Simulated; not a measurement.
**Pd3PbC (Pm-3m): following an unstable mode**

Which phase does Pd3PbC (Pm-3m) fall into along its unstable mode, and how much energy does it gain?

Main program and level: unnamed code; DFT PBEsol, scalar-relativistic, plane waves, PAW; PAW set soft_1.

**1. Starting point**

The structure is cubic, space group Pm-3m (No. 221). Conventional cell: a = 4.221 Å, b = 4.221 Å, c = 4.221 Å, α = 90.00°, β = 90.00°, γ = 90.00°. Nearest to Pd lie 2 C at 2.11 Å and 8 Pd at 2.98 Å and 4 Pb at 2.98 Å. Pb has 12 Pd at 2.98 Å nearest. C has 6 Pd at 2.11 Å nearest. Farther neighbours are not listed.

**2. The dispersion**

The cell comes from relaxations at this level that are not shown. Stability and thermal properties need the whole zone. Linear response on a 4×4×4 q mesh gives force constants as far as a supercell of that size would.

Contents of input.yaml:

```yaml
crystal:
  lattice:
    - [4.2208841651, 0.0, 0.0]
    - [0.0, 4.2208841651, 0.0]
    - [0.0, 0.0, 4.2208841651]
  atoms:
    - { symbol: Pd, position: [0.0, 0.5, 0.5] }
    - { symbol: Pd, position: [0.5, 0.5, 0.0] }
    - { symbol: Pd, position: [0.5, 0.0, 0.5] }
    - { symbol: Pb, position: [0.0, 0.0, 0.0] }
    - { symbol: C, position: [0.5, 0.5, 0.5] }
kpoints:
  mp_grid: { grid: [8, 8, 8] }
hamiltonian:
  xc: pbesol
  pseudopotentials: { kind: paw, paw: { folder: soft_1 }, xc_functional: pbe }
scf:
  occupations: { method: methfessel_paxton, width: 0.2 }
output:
  eigenvalues: true
phonons:
  method: dfpt
  qmesh: [4, 4, 4]
  temperatures: { t_max: 1000, t_step: 50 }
  qpath:
    path:
      - [[0.0, 0.0, 0.0], [0.0, 0.5, 0.0], [0.5, 0.5, 0.0], [0.0, 0.0, 0.0], [0.5, 0.5, 0.5], [0.0, 0.5, 0.0]]
      - [[0.5, 0.5, 0.5], [0.5, 0.5, 0.0]]
    npoints: 10
```

Started as:

```
$ dft run input.yaml --threads 4 --pin off --max-ram 10240MiB --backend cpu --events-out ev --progress --plain --runs-dir out
```

Numbers of over 12 decimals in the logs are rounded to 6 here.

Log:

```text
Engine: dft, aarch64-unknown-linux-gnu
Pseudopotentials: kind: paw
Pseudopotential: Pd, paw, valence charge 18, recommended cutoff 420 eV (normal), soft_1/Pd.paw
Pseudopotential: Pb, paw, valence charge 14, recommended cutoff 420 eV (normal), soft_1/Pb.paw
Pseudopotential: C, paw, valence charge 4, recommended cutoff 420 eV (normal), soft_1/C.paw
Functional definition: PBEsol
  exchange = pbesol_x
  correlation = pbesol_c
Crystal: 5 atoms, lattice volume = 75.199 Å³
Basis set: ecut = 420 eV, 1419 PW (Γ), exchange–correlation on 60×60×60 points (8 copies of the dense FFT grid, shifted against one another)
Bands: 44, of which v1, the nominal top of the filled ones, is band 36 counted from 1 (35 counted from 0)
Symmetry: 48 space group operations
k-points: 35 of 512
Non-local potential: Pd, projectors of the file, l = 0: 2, l = 1: 2, l = 2: 2, l = 3: 1
Non-local potential: Pb, projectors of the file, l = 0: 2, l = 1: 2, l = 2: 2, l = 3: 1
Non-local potential: C, projectors of the file, l = 0: 2, l = 1: 2, l = 2: 1
PAW form: soft (Blöchl's): semilocal exchange-correlation on the pseudo side does not see the compensation charge
PAW frozen core: Pd, regenerated for the run's functional, and the local potential with it (the file was generated under x = pbe(κ = 0.804, μ = 0.219515), c = pbe(β = 0.066725))
PAW frozen core: Pb, regenerated for the run's functional, and the local potential with it (the file was generated under x = pbe(κ = 0.804, μ = 0.219515), c = pbe(β = 0.066725))
PAW frozen core: C, regenerated for the run's functional, and the local potential with it (the file was generated under x = pbe(κ = 0.804, μ = 0.219515), c = pbe(β = 0.066725))
PAW one-centre angular grid: Pd, 590 points (default); XC on 64 Gauss nodes
PAW one-centre angular grid: Pb, 590 points (default); XC on 64 Gauss nodes
PAW one-centre angular grid: C, 110 points (default); XC on 64 Gauss nodes
Initial density: superposition of atomic densities (chi_scale 0.1, normalization cell, long waves kept (reshape's long-wave potential 0.00 eV rms))
Initial wavefunctions: pseudopotential atomic-orbital guess
Functional: x = pbesol(κ = 0.804, μ = 0.123457), c = pbesol(β = 0.046)
SCF iter   1: F=—  HF=-32728.992921 eV  |F-HF|=—  |Δ(HF+E_count)|=         —  Δρ=1.73e-1  dr2=2.82e1  ethr=3.10e-3  ⟨swp⟩=6.5  Hψ=6089  notcnv=0
preconditioner: auto → Kerker (q_TF=auto, 2.709 Å⁻¹)  [metal: Δε(μ)=0.007 eV  Ē_g=11.090 eV  σ=0.200 eV  W_gap=0.03  n_scr=26 (ndim 8)  ℏωp=29.7 eV  f_vac=0.000  D(μ)=7.41/eV (n_scr^D=92)]
SCF iter   2: F=—  HF=-32724.618723 eV  |F-HF|=—  |Δ(HF+E_count)|=    4.37e0  S|Δr|=    0.00e0  Δρ=8.13e-2  dr2=6.71e0  ethr=3.10e-3  ⟨swp⟩=2.0  Hψ=3153  notcnv=0  defer=69
SCF iter   3: F=—  HF=-32723.205267 eV  |F-HF|=—  |Δ(HF+E_count)|=    1.41e0  S|Δr|=    0.00e0  Δρ=1.47e-2  dr2=1.99e-1  ethr=3.10e-3  ⟨swp⟩=2.0  Hψ=2531  notcnv=0  defer=72
SCF iter   4: F=—  HF=-32723.169829 eV  |F-HF|=—  |Δ(HF+E_count)|=   3.54e-2  S|Δr|=    0.00e0  Δρ=2.99e-3  dr2=4.00e-3  ethr=2.76e-4  ⟨swp⟩=1.3  Hψ=1860  notcnv=0  defer=72
SCF iter   5: F=—  HF=-32723.170040 eV  |F-HF|=—  |Δ(HF+E_count)|=   2.11e-4  S|Δr|=    0.00e0  Δρ=5.24e-4  dr2=2.82e-4  ethr=5.55e-6  ⟨swp⟩=2.2  Hψ=2279  notcnv=0  defer=72
SCF iter   6: F=—  HF=-32723.170031 eV  |F-HF|=—  |Δ(HF+E_count)|=   9.79e-6  S|Δr|=    0.00e0  Δρ=1.60e-4  dr2=3.40e-5  ethr=3.92e-7  ⟨swp⟩=2.1  Hψ=2008  notcnv=0  defer=72
SCF iter   7: F=—  HF=-32723.170028 eV  |F-HF|=—  |Δ(HF+E_count)|=   2.65e-6  S|Δr|=    0.00e0  Δρ=4.25e-5  dr2=2.89e-6  ethr=4.72e-8  ⟨swp⟩=2.3  Hψ=2029  notcnv=0  defer=72
SCF iter   8: F=—  HF=-32723.170019 eV  |F-HF|=—  |Δ(HF+E_count)|=   8.69e-6  S|Δr|=    0.00e0  Δρ=8.94e-6  dr2=4.09e-8  ethr=4.01e-9  ⟨swp⟩=2.1  Hψ=2198  notcnv=0  defer=72
SCF iter   9: F=—  HF=-32723.170019 eV  |F-HF|=—  |Δ(HF+E_count)|=   1.70e-9  S|Δr|=    0.00e0  Δρ=1.73e-6  dr2=2.09e-9  ethr=5.69e-11  ⟨swp⟩=2.0  Hψ=2254  notcnv=0  defer=72
SCF iter  10: F=—  HF=-32723.170019 eV  |F-HF|=—  |Δ(HF+E_count)|=  6.18e-11  S|Δr|=    0.00e0  Δρ=4.04e-7  dr2=6.95e-11  ethr=2.91e-12  ⟨swp⟩=2.0  Hψ=2101  notcnv=0  defer=72
SCF iter  11: F=-32723.170019 eV  HF=-32723.170019 eV  |F-HF|=1.09e-11  |Δ(HF+E_count)|=    0.00e0  S|Δr|=    0.00e0  Δρ=1.02e-7  dr2=7.24e-12  ethr=1.00e-12  ⟨swp⟩=12.7  Hψ=8384  notcnv=0
SCF 1 converged in 11 iterations: F = -32723.170019 eV  dr2 = 7.24e-12
  greatest PAW one-centre occupation: 0.999 electrons in one spin orbital (limit 2), on the Pd atom at site 1 (counted from 0), in its partial waves of l = 0
Initial density: read from a saved state, or passed on in memory by an earlier SCF of this step, an earlier step, the calling program or the single point that the run made first
iter 1 solved again at ethr=1.63e-8 eV; its pass at ethr=3.10e-3 eV (dr2=1.17e-5 eV) is discarded
SCF iter   1: F=—  HF=-32723.170021 eV  |F-HF|=—  |Δ(HF+E_count)|=         —  Δρ=3.77e-7  dr2=1.81e-10  ethr=1.63e-8  ⟨swp⟩=3.8  Hψ=10095  notcnv=0
eigensolver tolerance schedule: the retry pair's looser diagonalisation over-reported the residual by 64815.61 of it (diagonalisation noise at 0.52 of the residual, at the tolerance the schedule requests for it); recorded, not acted on — ethr = c·dr2/N_el stays at c = 1.0e-1
preconditioner: auto → Kerker (q_TF=auto, 2.709 Å⁻¹)  [metal: Δε(μ)=0.013 eV  Ē_g=11.377 eV  σ=0.200 eV  W_gap=0.06  n_scr=26 (ndim 8)  ℏωp=29.7 eV  f_vac=0.000  D(μ)=2.84/eV (n_scr^D=26)]
SCF iter   2: F=—  HF=-32723.170019 eV  |F-HF|=—  |Δ(HF+E_count)|=   2.04e-6  S|Δr|=    0.00e0  Δρ=1.27e-7  dr2=1.64e-11  ethr=1.00e-12  ⟨swp⟩=3.6  Hψ=3568  notcnv=0
SCF iter   3: F=-32723.170019 eV  HF=-32723.170019 eV  |F-HF|=1.09e-11  |Δ(HF+E_count)|=  1.09e-11  S|Δr|=    0.00e0  Δρ=8.88e-8  dr2=8.56e-12  ethr=1.00e-12  ⟨swp⟩=5.2  Hψ=4026  notcnv=0
SCF 2 converged in 3 iterations: F = -32723.170019 eV  dr2 = 8.56e-12
  greatest PAW one-centre occupation: 0.999 electrons in one spin orbital (limit 2), on the Pd atom at site 0 (counted from 0), in its partial waves of l = 0
phonons: the bands overlap, so this run is a metal and interpolates without the dipole-dipole term. If the crystal is really an insulator or semiconductor, its LO-TO splitting is missing
NSCF: frozen V_eff on 35 k-points
NSCF: frozen V_eff on 125 k-points
DFPT response loops at q = (0, 0, 0) (fractional): preconditioner auto → Kerker (q_TF=auto, 2.709 Å⁻¹) (partly filled bands, converged f_vac=0.000); β = 1.00, the filter's whole step (`scf.mixing.beta` (0.50) is not read by the response loops under this deck's `scf.mixing.preconditioner`; to damp them name `kerker` or `kerker_dos`, under which they read `scf.mixing.beta`, and type it under 1.00, their step now; both keys bind the ground state too); Broyden in place of MSR1
NSCF: frozen V_eff on 400 k-points
DFPT response loops at q = (0, 0, 0.25) (fractional): mixed as the last ones told, above
NSCF: frozen V_eff on 250 k-points
DFPT response loops at q = (0, 0, -0.5) (fractional): mixed as the last ones told, above
NSCF: frozen V_eff on 640 k-points
DFPT response loops at q = (0, 0.25, 0.25) (fractional): mixed as the last ones told, above
NSCF: frozen V_eff on 400 k-points
DFPT response loops at q = (0, 0.25, -0.5) (fractional): mixed as the last ones told, above
NSCF: frozen V_eff on 250 k-points
DFPT response loops at q = (0, -0.5, -0.5) (fractional): mixed as the last ones told, above
NSCF: frozen V_eff on 1024 k-points
DFPT response loops at q = (0.25, 0.25, 0.25) (fractional): mixed as the last ones told, above
NSCF: frozen V_eff on 640 k-points
DFPT response loops at q = (0.25, 0.25, -0.5) (fractional): mixed as the last ones told, above
NSCF: frozen V_eff on 400 k-points
DFPT response loops at q = (0.25, -0.5, -0.5) (fractional): mixed as the last ones told, above
NSCF: frozen V_eff on 250 k-points
DFPT response loops at q = (-0.5, -0.5, -0.5) (fractional): mixed as the last ones told, above
SCF converged after 11 iterations
Stability not checked: this state was not tested for a lower state beside it, because cold or Methfessel-Paxton smearing, or corrected tetrahedra, fill the levels in a way that the test cannot read (fill_not_monotonic; see scf.lower_state_search)
Free energy (F): -32723.170019 eV
Harris-Foulkes:  -32723.170019 eV  (|F-HF|=1.09e-11)
Internal energy: -32723.174842 eV  (E = F + TS)
E sigma→0 (E₀):  -32723.171225 eV
Entropy (-TS):   0.004823 eV (0.965 meV/atom)
Fermi energy:    17.339798 eV
--- Per-component energies (eV) ---
  E_band       = -479.951817
  E_kinetic    = 1725.053660
  E_local      = -7169.232314  (includes V_loc(G=0)·N_el)
  E_nonlocal   = 1452.229091
  E_hartree    = 2897.593826
  E_xc         = -663.709297
  E_vxc        = -720.130305  (∫ρ·V_xc dr)
  E_paw        = -21577.905562  (= ΣΔE_a)
  E_vpaw       = -1563.060513  (= ΣTr[D̂ρ^β])
  E_aug_tail   = 0.000645  (compensation charges beyond the density's cutoff)
  E_ewald      = -9388.195737
  E_core_change = 0.990846  (= ΣΔE_core)
  E_smearing   = 0.004823  (= −TS)
  E_closure    = -0.000000  (closes the sum)
  Σ components = -32723.170019   (vs F -32723.170019, Δ=0.00e0)
--- Band table (eV; the first three rows and the last of 35) ---
  k-point 0: bands = [... 32 lower, 16.2090, 16.2090, 16.2090, 16.2156, 17.8035, 18.9118, 18.9118, 18.9118, ... 4 higher]
  k-point 1: bands = [... 32 lower, 16.1337, 16.2092, 16.3912, 16.3912, 17.5682, 19.1339, 19.1339, 19.3029, ... 4 higher]
  k-point 2: bands = [... 32 lower, 15.9035, 16.2097, 16.8248, 16.8248, 17.6331, 19.6209, 19.6882, 19.6882, ... 4 higher]
  k-point 34: bands = [... 32 lower, 15.3290, 16.0872, 16.0872, 16.0872, 16.4023, 18.9251, 18.9251, 18.9251, ... 4 higher]
--- Phonons (Γ-DFPT): 4 representative perturbations + reference (Σ response iterations 14) ---
  ASR residual: 7.760e-5 → 0.000e0 eV/Å²; symmetrization residual: 3.384e-6 eV/Å²
  ASR residual per site (eV/Å²): 7.76e-5 7.76e-5 7.76e-5 1.24e-5 9.34e-6
  Γ frequencies (cm⁻¹): -31.44 -31.44 -31.44 0.00 0.00 0.00 68.33 68.33 68.33 97.08 97.08 97.08 305.91 305.91 305.91
--- Phonons (arbitrary-q DFPT): 10 irreducible q on the 4×4×4 mesh ---
  q = [0.0000, 0.0000, 0.0000] (star 1, of the zone-centre solve; hermiticity 8.16e-7, symmetrization 4.95e-12): -31.44 -31.44 -31.44 0.00 0.00 0.00 68.33 68.33 68.33 97.08 97.08 97.08 305.91 305.91 305.91
  q = [0.0000, 0.0000, 0.2500] (star 6, 9 solved perturbations in 1560 linear systems a pass and spin channel, the states on 200 of 512 k-point pairs; hermiticity 7.30e-7, symmetrization 2.38e-12): -42.26 -42.26 32.30 45.55 45.55 62.12 71.82 71.82 89.58 93.88 93.88 127.19 326.21 326.21 448.20
  q = [0.0000, 0.0000, -0.5000] (star 3, 9 solved perturbations in 975 linear systems a pass and spin channel, the states on 125 of 512 k-point pairs; hermiticity 4.39e-7, symmetrization 3.51e-12): 28.25 36.00 36.00 56.87 56.87 75.06 90.43 90.43 92.94 94.89 94.89 138.20 336.26 336.26 522.30
  q = [0.0000, 0.2500, 0.2500] (star 12, 9 solved perturbations in 2460 linear systems a pass and spin channel, the states on 320 of 512 k-point pairs; hermiticity 5.71e-7, symmetrization 5.26e-13): -53.00 -48.62 13.34 44.56 61.10 64.69 64.85 89.37 92.36 99.22 114.36 133.43 328.19 435.41 466.60
  q = [0.0000, 0.2500, -0.5000] (star 12, 15 solved perturbations on 200 of 512 k-point pairs; hermiticity 5.19e-7, symmetrization 6.79e-14): -27.32 31.21 34.97 38.41 40.87 53.33 80.79 87.41 97.44 102.21 112.08 147.58 339.20 459.66 531.97
  q = [0.0000, -0.5000, -0.5000] (star 3, 9 solved perturbations in 975 linear systems a pass and spin channel, the states on 125 of 512 k-point pairs; hermiticity 4.99e-7, symmetrization 5.80e-13): -31.21 -31.21 22.39 22.39 34.39 52.31 77.94 83.62 101.64 101.64 109.91 161.99 354.31 541.53 541.53
  q = [0.2500, 0.2500, 0.2500] (star 8, 4 solved perturbations in 1376 linear systems a pass and spin channel, the states on 512 of 512 k-point pairs; hermiticity 3.08e-7, symmetrization 9.85e-13): -49.59 -9.00 -9.00 39.00 59.74 59.74 84.47 101.91 101.91 104.65 104.65 157.39 434.89 466.29 466.29
  q = [0.2500, 0.2500, -0.5000] (star 12, 9 solved perturbations in 2460 linear systems a pass and spin channel, the states on 320 of 512 k-point pairs; hermiticity 3.15e-7, symmetrization 1.51e-12): -3.35 4.74 21.71 45.13 47.42 56.13 97.59 101.25 104.01 106.99 111.18 172.77 461.67 468.52 537.17
  q = [0.2500, -0.5000, -0.5000] (star 6, 9 solved perturbations in 1560 linear systems a pass and spin channel, the states on 200 of 512 k-point pairs; hermiticity 4.21e-7, symmetrization 3.00e-13): 11.64 11.64 28.43 53.65 53.65 63.33 104.61 107.91 109.33 109.33 113.10 192.00 474.52 544.48 544.48
  q = [-0.5000, -0.5000, -0.5000] (star 1, 4 solved perturbations in 350 linear systems a pass and spin channel, the states on 125 of 512 k-point pairs; hermiticity 4.79e-7, symmetrization 3.23e-12): 22.80 22.80 22.80 74.59 74.59 74.59 115.59 115.59 116.30 116.30 116.30 211.61 553.10 553.10 553.10
  sum rule: each row above includes the acoustic sum rule's correction from the zone centre's row sums; it moved no ω² by more than (0.46 cm⁻¹)²
  mesh force constants: q→R imaginary residual 1.24e-18; ASR residual 7.760e-5 → 0.000e0 eV/Å²; symmetrization residual 8.882e-15 eV/Å²
  interpolated dispersion: 62 rows × 15 modes
  density of states and harmonic sums: on the 16×16×16 q-mesh, interpolated from the force constants of a 4×4×4 supercell (no non-analytic term)
  largest difference from the sums on the solved wave vectors: F 2.78e-2 eV, S 3.62e-5 and C_V 1.01e-5 eV/K
  zero-point energy: 0.134283 eV/cell   skipped modes (ω ≤ 0): 259, of them read as no rigid motion or as one in doubt: 256 (1.596e0 modes/cell left out, lowest -63.51 cm⁻¹)   left out of the sums: 1.06e-1 of the cell's modes: C_V's classical limit lies that fraction below 3 k_B per atom; for a crystal, a wire or a layer, F and S can be off by more, and a phonons.interpolated_qmesh denser along its periods is the remedy for the sampling
```

Wall time 21 min (4 threads of Arm Neoverse V2, shared host); peak memory 3.9 GiB; 84 min of CPU time.

In the SCF lines HF is the Harris–Foulkes energy and dr2 the Hartree energy of the density residual, in eV; the loop may stop once dr2 is under the threshold and the program's other checks hold. Hψ counts applications of the Hamiltonian.

Numbers from this step:

- volume per atom: 15.04 Å³
- gap on the k-mesh: 0 eV
- sum-rule residual before enforcement: 7.76e-5 eV/Å²
- lowest frequency on the path: -62.50 cm⁻¹
- point group: m-3m
- highest frequency on the path or at a solved wavevector: 553.1 cm⁻¹
- highest optical mode at the zone centre (no LO-TO term): 305.9 cm⁻¹
- lowest optical zone-centre mode: -31.44 cm⁻¹
- lowest mode on the q mesh (acoustic modes at Γ apart): -53 cm⁻¹

Frequencies (cm⁻¹) solved at each irreducible wavevector; negative means imaginary. Frequencies by wavevector, by row:

```
q in reciprocal lattice units  star  mode 1  mode 2  mode 3  mode 4  mode 13  mode 14  mode 15
                        0 0 0     1   -31.4   -31.4   -31.4       0    305.9    305.9    305.9
                     0 0 0.25     6   -42.3   -42.3    32.3    45.5    326.2    326.2    448.2
                     0 0 -0.5     3    28.2      36      36    56.9    336.3    336.3    522.3
                  0 0.25 0.25    12     -53   -48.6    13.3    44.6    328.2    435.4    466.6
                  0 0.25 -0.5    12   -27.3    31.2      35    38.4    339.2    459.7      532
                  0 -0.5 -0.5     3   -31.2   -31.2    22.4    22.4    354.3    541.5    541.5
               0.25 0.25 0.25     8   -49.6      -9      -9      39    434.9    466.3    466.3
               0.25 0.25 -0.5    12    -3.4     4.7    21.7    45.1    461.7    468.5    537.2
               0.25 -0.5 -0.5     6    11.6    11.6    28.4    53.6    474.5    544.5    544.5
               -0.5 -0.5 -0.5     1    22.8    22.8    22.8    74.6    553.1    553.1    553.1
```

Interpolated from a 4×4×4 q mesh. The phonon branches at the labelled points (cm⁻¹):

```csv
point,branch 1,branch 2,branch 3,branch 4,branch 12,branch 13,branch 14,branch 15
Γ,-31,-31,-31,0,97,306,306,306
halfway,-42,-42,32,46,127,326,326,448
X,28,36,36,57,138,336,336,522
halfway,-27,31,35,38,148,339,460,532
M,-31,-31,22,22,162,354,542,542
halfway,-53,-49,13,45,133,328,435,467
Γ,-31,-31,-31,0,97,306,306,306
halfway,-50,-9,-9,39,157,435,466,466
R,23,23,23,75,212,553,553,553
halfway,-3,5,22,45,173,462,468,537
X,28,36,36,57,138,336,336,522
jump to R,23,23,23,75,212,553,553,553
halfway,12,12,28,54,192,474,544,544
M,-31,-31,22,22,162,354,542,542
```

Symmetry leaves 10 wavevectors to solve. The lowest mode among them, the acoustic zeros apart, lies at q = (0, 0.25, 0.25) and is imaginary, 53.0i cm⁻¹, so the energy falls along it. Between them the interpolated path dips to 63i cm⁻¹.

**3. The mode frozen in, largest atomic shift 0 Å**

The mode followed lies at Γ with frequency 31.4i cm⁻¹ and is 3-fold degenerate, one of the unstable modes though not the softest. At small amplitude the distorted cell has space group no. 160 by a symmetry search on the positions. The undistorted cell that holds it gives the zero of energy on the same k mesh.

input.yaml, the sections that differ from step 2:

```yaml
output:
  forces: true
  stress: true
  eigenvalues: true
# crystal, kpoints, hamiltonian, scf: as in step 2
# phonons: removed
```

Log:

```text
[...]
Crystal: 5 atoms, lattice volume = 75.199 Å³
Basis set: ecut = 420 eV, 1419 PW (Γ), exchange–correlation on 60×60×60 points (8 copies of the dense FFT grid, shifted against one another)
Bands: 44, of which v1, the nominal top of the filled ones, is band 36 counted from 1 (35 counted from 0)
Symmetry: 48 space group operations
[...]
k-points: 35 of 512
[...]
k-point 0: bands = [... 32 lower, 16.2090, 16.2090, 16.2090, 16.2156, 17.8035, 18.9118, 18.9118, 18.9118, ... 4 higher]
  k-point 1: bands = [... 32 lower, 16.1337, 16.2092, 16.3913, 16.3913, 17.5682, 19.1339, 19.1339, 19.3029, ... 4 higher]
  k-point 2: bands = [... 32 lower, 15.9035, 16.2097, 16.8248, 16.8248, 17.6331, 19.6209, 19.6882, 19.6882, ... 4 higher]
  k-point 34: bands = [... 32 lower, 15.3290, 16.0872, 16.0872, 16.0872, 16.4023, 18.9252, 18.9252, 18.9252, ... 4 higher]
[key lines of the parts left out:]
SCF converged after 8 iterations
Free energy (F): -32723.170019 eV
Fermi energy:    17.339805 eV
P = ⅓ Tr σ = -0.0002 GPa (-0.002 kbar)
```

Run time: 1.6 s. Hardware: 4 threads; peak memory 0.48 GiB; 5.8 s of CPU time.

Numbers from this step:

```
pressure                         : -2.04e-4 GPa
energy from the undistorted cell : 0 meV/atom
```

The run ends at a pressure of 0.00 GPa.

[end of part 1 of 3]

[Logs are printed without paths, hosts, clocks, repeated set-up lines and the standing remarks that a program may print on its own settings, such as how far it seeks lower states.]

[Hosts, paths, dates, database ids (printed as entryN), source tags and the programs' standing remarks are cut or masked in the printed files.]
